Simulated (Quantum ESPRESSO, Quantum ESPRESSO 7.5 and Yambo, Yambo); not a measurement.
**SnS2 (1T monolayer): G0W0 on several meshes in Yambo**

Aim: the GW shift of SnS2 (1T monolayer) against the k mesh.

Program: Quantum ESPRESSO 7.5 and Yambo 5.3.0. Level of theory: PBE and many-body steps on it, plane waves. Results are calculated unless marked as measured.

**1. Starting point**

The cell holds 3 atoms: 1 Sn and 2 S. Cell: a = 3.705 Å, b = 3.705 Å, c = 15.000 Å, α = 90.0°, β = 90.0°, γ = 120.0°. Vacuum lies along c.

The structure was relaxed with PBE. The runs that relaxed it are not among those shown.

**2. Empty states on the mesh, 6×6×1 mesh, 250 bands**

This step: Quantum ESPRESSO 7.5; DFT, PBE, plane waves, norm-conserving pseudopotentials.

The sums over transitions need many empty states on a uniform mesh; this step solves for them.

pw.in reads:

```
&control
  calculation = 'nscf'
  prefix = 'x'
  outdir = 'o'
  pseudo_dir = 'pseudo'
/
&system
  ibrav = 0
  nat = 3
  ntyp = 2
  ecutwfc = 64.0
  nbnd = 250
  force_symmorphic = .true.
/
&electrons
  conv_thr = 1e-9
  electron_maxstep = 80
  diago_full_acc = .true.
  diago_thr_init = 5e-6
/
ATOMIC_SPECIES
  Sn 118.71 Sn.upf
  S 32.06 S.upf
CELL_PARAMETERS angstrom
  3.7050159767 -0.0000000002 0.0000000000
  -1.8525079882 3.2086379573 0.0000000000
  0.0000000000 0.0000000000 15.0000000000
ATOMIC_POSITIONS crystal
  Sn 0.0000000000 0.0000000000 0.5000000000
  S 0.3333333333 0.6666666667 0.5986845022
  S 0.6666666667 0.3333333333 0.4013154978
K_POINTS automatic
  6 6 1 0 0 0
```

Run with:

```sh
OMP_NUM_THREADS=1 mpirun -n 4 pw.x -nk 4 -in pw.in > pw.out
```

The program printed:

```text
Program PWSCF v.7.5 starts

     This program is part of the open-source Quantum ESPRESSO suite
     for quantum simulation of materials; please cite
         "P. Giannozzi et al., J. Phys.:Condens. Matter 21 395502 (2009);
         "P. Giannozzi et al., J. Phys.:Condens. Matter 29 465901 (2017);
         "P. Giannozzi et al., J. Chem. Phys. 152 154105 (2020);
     in publications or presentations arising from this work. More details at

     Atomic positions and unit cell read from directory:
     o/x.save/

     Message from routine setup:
[...]
k = 0.0000 0.3849 0.0000 ( 10378 PWs)   bands (ev):

[...]
27.5460  27.9629  28.1590  28.3579  28.3653  28.7769  29.3657  29.4484
     [... 20 further rows ...]
    66.5125  66.6839  67.0002  67.1719  67.4088  67.5232  67.5942  68.0625
    68.1358  68.1504

          k =-0.0000-0.5774 0.0000 ( 10420 PWs)   bands (ev):

     [... further k-points ...]

     highest occupied, lowest unoccupied level (ev):    -1.7653   -0.2100

     XML data file, pseudopotentials, collected wavefunctions

=------------------------------------------------------------------------------=
   JOB DONE.
=------------------------------------------------------------------------------=
```

It took 69 s on 4 MPI ranks of Arm Neoverse V1, shared host; peak memory 1.1 GiB; 4.6 min of CPU time.

Numbers from this step:

| Quantity | Value |
| --- | --- |
| gap | 1.555 eV |
| k of the valence top | 0, 0.1667, 0 |
| k of the conduction bottom | 0, -0.5, 0 |
| least direct gap | 1.792 eV |
| k points computed | 7 |
| lowest point of the top converged band, above the valence top | 68.2740 eV |

On this mesh the gap is 1.555 eV.

The density comes from a self-consistent run that is not shown.

**3. Conversion and set-up**

This step: Yambo 5.3.0; conversion and set-up on PBE, plane waves, norm-conserving pseudopotentials.

The states are converted to the many-body program's format and the q mesh is built.

Run with:

```sh
(cd o/x.save; p2y > p2y.log; mv SAVE ../..); yambo > setup.log
```

The program printed:

```text
 Yambo, version 5.3.0

 [02] CORE Variables Setup
 =========================

  [02.01] Unit cells
  ==================

  Cell kind             :  HCP
  Atoms in the cell     :  Sn  S
  number of Sn atoms    :  1
  number of S  atoms    :  2

  List of atomic masses
  Mass of Sn    :  118.7100
  Mass of S     :  32.06000

  List of atomic coordinates    : [cc]
  Sn1       :   0.00000   0.00000  14.17295  order 1
  S1       : -0.16110E-09   4.0423       16.970      order 2
  S2       :   3.50073   2.02115  11.37565  order 3

[...]
BZ  Q-points                                      :   36

 K/Q-points units:
 rlu = crystal or reduced units; cc = cartesian coordinates; iku = interal k-units

 Q [1]          [rlu]:  0.000000  0.000000  0.000000
 Q [2]          [rlu]: -0.21031E-16  0.16667       0.0000
 Q [3]          [rlu]: -0.42063E-16  0.33333       0.0000
 Q [4]          [rlu]:  0.63094E-16 -0.50000       0.0000
 Q [5]          [rlu]:  0.166667  0.166667  0.000000
 Q [6]          [rlu]:  0.166667  0.333333  0.000000
 Q [7]          [rlu]:  0.333333  0.333333  0.000000

  [03.01] X indexes
  =================

   [03.01.01] Sigma indexes
   ========================

 [06] Game Over & Game summary
```

**4. 6×6×1**

Now the one-shot GW correction: screening in the RPA, then the self-energy of the levels asked for.

This step: G0W0 on PBE, plane waves, norm-conserving pseudopotentials.

gw2.in reads:

```
HF_and_locXC
gw0
dyson
ppa
em1d
rim_cut
rim_w
RandQpts= 3000000
RandGvec= 100 RL
CUTGeo= "slab z"
RandGvecW= 9 RL
EXXRLvcs= 64 Ry
VXCRLvcs= 256 Ry
Chimod= "HARTREE"
% BndsRnXp
 1 | 123 |
%
NGsBlkXp= 9.5 Ry
% LongDrXp
 1 | 1 | 0 |
%
% GbndRnge
 1 | 123 |
%
DysSolver= "n"
ExtendOut
PPAPntXp= 27.21138 eV
% QPkrange
 2 | 2 | 12 | 15 |
 4 | 4 | 12 | 15 |
 1 | 1 | 12 | 15 |
%
```

Run with:

```sh
OMP_NUM_THREADS=1 mpirun -n 4 yambo -F gw2.in -J gw2 -C gw2 > gw2.log
```

The program printed:

```text
 Yambo, version 5.3.0

 [02] CORE Variables Setup
 =========================

  [... cell, symmetries and grids as in the set-up ...]

  [02.05] Energies & Occupations
  ==============================

  [X] === General ===
  [X] Electronic Temperature                        :  0.000000  0.000000 [eV K]
  [X] Bosonic    Temperature                        :  0.000000  0.000000 [eV K]
  [X] Finite Temperature mode                       : no
  [X] El. density                                   :  0.14580E+24 [cm-3]
  [X] Fermi Level                                   : -1.765328 [eV]

  [X] === Gaps and Widths ===
  [X] Conduction Band Min                           :  1.555296 [eV]
  [X] Valence Band Max                              :  0.000000 [eV]
  [X] Filled Bands                                  :  13
  [X] Empty Bands                                   :   14  250
  [X] Direct Gap                                    :  1.791881 [eV]
  [X] Direct Gap localized at k                     :   4
  [X] Indirect Gap                                  :  1.555296 [eV]
  [X] Indirect Gap between kpts                     :   2   4
  [X] Last valence band width                       :  0.561654 [eV]
  [X] 1st conduction band width                     :  1.274580 [eV]

 [03] Transferred momenta grid and indexing
 ==========================================

 IBZ Q-points                                      :   7
 BZ  Q-points                                      :   36

 K/Q-points units:
 rlu = crystal or reduced units; cc = cartesian coordinates; iku = interal k-units

 Q [1]          [rlu]:  0.000000  0.000000  0.000000
 Q [2]          [rlu]: -0.21031E-16  0.16667       0.0000
 Q [3]          [rlu]: -0.42063E-16  0.33333       0.0000
 Q [4]          [rlu]:  0.63094E-16 -0.50000       0.0000
 Q [5]          [rlu]:  0.166667  0.166667  0.000000
 Q [6]          [rlu]:  0.166667  0.333333  0.000000
 Q [7]          [rlu]:  0.333333  0.333333  0.000000

 [04] Coloumb potential Random Integration (RIM)
 ===============================================

 Performing RIM of v_slab

  [04.01] RIM initialization
  ==========================

  * Diagonal components only detected *

  8 x (sBL volume)        :  0.045807 [a.u.]
  sBZ random points       :  3000000
  Points outside the sBZ  :  24000829
  RL volume               :  0.206130 [a.u.]
  Integrated volume       :  0.206123 [a.u.]

  [04.02] RIM integrals
  =====================

  Gamma point sphere radius             :  0.040552 [a.u.]
  Points outside the sphere             :  2398884
  [Int_sBZ(q=0) 1/q^2]*(Vol_sBZ)^(-1/3) =:  7.515208
                                 should be <:  7.795600

  Summary of Coulomb integrals for non-metallic bands |Q|[au] RIM/Bare

  Q [1] 0.100000E-4 0.964032 * Q [2] 0.172707 1.010411
  Q [5] 0.299137 1.028083 * Q [3] 0.345413 1.025717
  Q [6] 0.456939 1.018228 * Q [4] 0.518120 1.014889
  Q [7] 0.598273 1.011400
  Non-periodic chartesian directions : none
  Optical renormalization            :  28.34589 [au]
  Polarizability dimension           : length

 [05] Coloumb potential CutOffslab
 =================================

 Cut directionsZ
 Slab Cutoff:Z
 Symmetry test passed : yes

 [06] Dipoles
 ============

  [06.01] Setup: observables and procedures
  =========================================

  [WARNING] [x,Vnl] slows the Dipoles computation. To neglect it rename the ns.kb_pp file

 [07] Dynamic Dielectric Matrix (PPA)
 ====================================

 [WR./gw2//ndb.pp]---------------------------------------------------------------
  Brillouin Zone Q/K grids (IBZ/BZ)                :    7   36    7   36
  RL vectors                                       :  12797 [WF]
  Coulomb cutoff potential                         : slab z
  Electronic Temperature                           :  0.000000 [K]
  Bosonic    Temperature                           :  0.000000 [K]
  PPA    diel. fun.  energies                      : Perdew, Burke & Ernzerhof(X)+Perdew, Burke & Ernzerhof(C)
[...]
Field direction                                  :  0.707107E-5  0.707107E-5   0.00000
  BZ energy Double Grid                            : no
  BZ energy DbGd points                            : 0
  BZ Q point size factor                           : -1.000000
  X Optical Averaged directions                    : none

 [08] Local Exchange-Correlation + Non-Local Fock
 ================================================

 [VXC] Plane waves :   83179
 [EXS] Plane waves :  10399

 QP @ state[ 1 ] K range:  1  2
 QP @ state[ 1 ] b range:  12  15
 QP @ state[ 2 ] K range:   4   4
 QP @ state[ 2 ] b range:  12  15

 [xc] Functional : Perdew, Burke & Ernzerhof(X)+Perdew, Burke & Ernzerhof(C)
 [xc] LIBXC used to calculate xc functional
  PP Number of Atomic Species                      :  2
  NLCC RL compoments                               :   83179
  PP Number of Atomic Species                      :  2
  NLCC RL compoments                               :   83179

 [xc] E_xc :  -12.74476 [Ha]
      E_xc :  -25.48952 [Ry]

  Local XC kind (lXC) : Perdew, Burke & Ernzerhof(X)+Perdew, Burke & Ernzerhof(C)
  Non-Local XC kind (nlXC) : Hartree-Fock

  Corrections @ K [1] :  [eV]
 <12|nlXC|12> = -15.72379 -0.41180E-17 <12|lXC|12> = -13.41674  0.80850E-31
 <13|nlXC|13> = -15.72379 -0.91552E-17 <13|lXC|13> = -13.41674  0.23602E-16
 <14|nlXC|14> = -9.005565 -0.98100E-18 <14|lXC|14> = -12.30817 -0.37763E-15
 <15|nlXC|15> = -6.773492  0.60667E-19 <15|lXC|15> = -10.52248 -0.63376E-29

  Corrections @ K [2] :  [eV]
 <12|nlXC|12> = -15.62689 -0.94218E-17 <12|lXC|12> = -12.33538  0.18882E-15
 <13|nlXC|13> = -15.77385  0.36921E-17 <13|lXC|13> = -13.39550  0.70806E-16
[...]
Corrections @ K [4] :  [eV]
[...]
<13|nlXC|13> = -15.71428  0.63324E-17 <13|lXC|13> = -13.21024 -0.95146E-16
 <14|nlXC|14> = -8.752730 -0.24070E-17 <14|lXC|14> = -11.98997  0.11801E-16
 <15|nlXC|15> = -6.437170 -0.88952E-18 <15|lXC|15> = -10.43920 -0.23012E-15

 [09] Dyson equation: Newton solver
 ==================================

  [09.01] RIM-W interpolation
  ===========================

  [WARNING] RIM-W works only for 2D semiconductors with slab cutoff
  Found compatible q grid: 2D
  q_min[ 1 ]:  0.16667      0.18708E-11   0.0000     [rlu]
   0.166667  0.083333  0.000000 [iku]
  q_min[ 2 ]:  0.21031E-16  0.16667       0.0000     [rlu]
   0.10389E-10  0.16667       0.0000     [iku]
  G-vectors :   9
  G-vectors loaded:   63
  Number of interpolated frequencies:  2

  Evaluating coefficients q = 0
  Evaluating coefficients q = 0

  [09.02] RIM-W integrals
  =======================

  8 x (sBL volume)        :  0.045807 [a.u.]
  sBZ random points       :  3000000
  Points outside the sBZ  :  24000829
  RL volume               :  0.206130 [a.u.]
  Integrated volume       :  0.206123 [a.u.]

  [09.03] RIM integrals
  =====================

  Comparison between head Wc = W - v averages: < Wc > [au] RIM-W/RIM

   < -Wc [Q = 1] > 0.288096E-1 0.271591E-4 * < -Wc [Q = 2] > 0.005052 0.004875
   < -Wc [Q = 3] > 0.961144E-3 0.943458E-3 * < -Wc [Q = 4] > 0.332544E-3 0.328912E-3
   < -Wc [Q = 5] > 0.001390 0.001361 * < -Wc [Q = 6] > 0.471318E-3 0.466566E-3
   < -Wc [Q = 7] > 0.229724E-3 0.228534E-3

  Comparison between head Wc = W - v averages: < Wc > [au] RIM-W/RIM

   < -Wc [G = 1,G`=0] > 0.288096E-1 0.271591E-4 * < -Wc [G = 2,G`=0] >-0.001887 0.000000
   < -Wc [G = 3,G`=0] >-0.001887 0.000000 * < -Wc [G = 4,G`=0] > 0.748040E-5  0.00000
   < -Wc [G = 5,G`=0] > 0.746366E-5  0.00000 * < -Wc [G = 6,G`=0] > 0.136040E-3  0.00000
   < -Wc [G = 7,G`=0] > 0.136059E-3  0.00000 * < -Wc [G = 8,G`=0] >-0.290267E-4  0.00000
   < -Wc [G = 9,G`=0] >-0.290279E-4  0.00000

 [10] G0W0 (W PPA)
 =================

 [  GW  ] Bands range     :    1  123
 [GW/PPA] G damping       :  0.100000 [eV]

 QP @ state[ 1 ] K range:  1  2
 QP @ state[ 1 ] b range:  12  15
 QP @ state[ 2 ] K range:   4   4
 QP @ state[ 2 ] b range:  12  15

  Sc/G bands                                       :    1  123
  Sc/G damping                                     :  0.100000 ev
  Sc bands terminator                              : no
  Sx RL components                                 :  10399

  QP @ state[ 1 ] K range                          :  1  2
  QP @ state[ 1 ] b range                          :  12  15
  QP @ state[ 2 ] K range                          :   4   4
  QP @ state[ 2 ] b range                          :  12  15
  GF energies kind                                 : Perdew, Burke & Ernzerhof(X)+Perdew, Burke & Ernzerhof(C)
  GF WF`s kind                                     : Perdew, Burke & Ernzerhof(X)+Perdew, Burke & Ernzerhof(C)
  Xs energies kind                                 : Perdew, Burke & Ernzerhof(X)+Perdew, Burke & Ernzerhof(C)
  Xs WF`s kind                                     : Perdew, Burke & Ernzerhof(X)+Perdew, Burke & Ernzerhof(C)

 [14] Game Over & Game summary
```

Numbers from this step:

* G0W0 gap on the points computed: 2.859 eV
* starting gap on the mesh: 1.555 eV
* k of the valence top: 0, 0.1667, 0
* k of the conduction bottom: 0, -0.5, 0
* least direct G0W0 gap on the computed points: 3.120 eV
* Z at the valence top: 0.7546
* Z at the conduction bottom: 0.7810

The gap on the mesh goes from 1.56 eV to 2.86 eV, a correction of +1.30 eV.

**5. Empty states on the mesh, 9×9×1 mesh, 123 bands**

This step: Quantum ESPRESSO 7.5; DFT, PBE, plane waves, norm-conserving pseudopotentials.

Edit pw.in of step 2 so:

```diff
@@ -11,3 +11,3 @@
   ecutwfc = 64.0
-  nbnd = 250
+  nbnd = 123
   force_symmorphic = .true.
@@ -32,2 +32,2 @@
 K_POINTS automatic
-  6 6 1 0 0 0
+  9 9 1 0 0 0
```

Run with:

```sh
OMP_NUM_THREADS=1 mpirun -n 4 pw.x -nk 4 -in pw.in > pw.out
```

The program printed:

```text
[banner, memory and clock lines left out]
Program PWSCF v.7.5 starts

     Atomic positions and unit cell read from directory:
     o/x.save/

     Message from routine setup:
     using ibrav=0 with symmetry is DISCOURAGED, use correct ibrav instead

     G-vector sticks info

     bravais-lattice index     =            0
     lattice parameter (alat)  =       7.0015  a.u.
     unit-cell volume          =    1203.3686 (a.u.)^3
     number of atoms/cell      =            3
     number of atomic types    =            2
     number of electrons       =        26.00
[...]
k = 0.0000 0.1283 0.0000 ( 10371 PWs)   bands (ev):

[...]
[... 4 further rows ...]
[...]
42.1316  42.3532  42.6342

          k = 0.0000 0.2566 0.0000 ( 10381 PWs)   bands (ev):

[...]
26.9222  27.0408  27.3285  27.6340  28.0547  28.0947  28.3829  28.4691
     [... 4 further rows ...]
    39.1191  39.4680  39.7279  39.7635  40.0888  40.4176  40.4334  40.8969
    41.0234  41.1717  41.4615

          k = 0.0000 0.3849 0.0000 ( 10378 PWs)   bands (ev):

     [... further k-points ...]

     highest occupied, lowest unoccupied level (ev):    -1.7718   -0.1522

     XML data file, pseudopotentials, collected wavefunctions
```

Run time: 46 s. Hardware: 4 MPI ranks; peak memory 0.7 GiB.

Numbers from this step:

```yaml
gap: 1.620 eV
k_of_the_valence_top: 0, 0.1111, 0
k_of_the_conduction_bottom: 0, 0.4444, 0
least_direct_gap: 1.838 eV
k_points_computed: 12
lowest_point_of_the_top_converged_band_above_the_valence_top: 41.92 eV
```

On this mesh the gap is 1.620 eV.

[end of part 1 of 2]

[Paths, hosts, dates, memory and timing lines, banners, echoed tables and standing remarks are left out of the program output.]

[Logs are printed without paths, hosts, clocks, repeated set-up lines and the standing remarks that a program may print on its own settings, such as how far it seeks lower states.]

[Runs of the session that timed out or met a known fault of the program may be left out.]

[Hosts, paths, dates, database ids (printed as entryN), source tags and the programs' standing remarks are cut or masked in the printed files.]
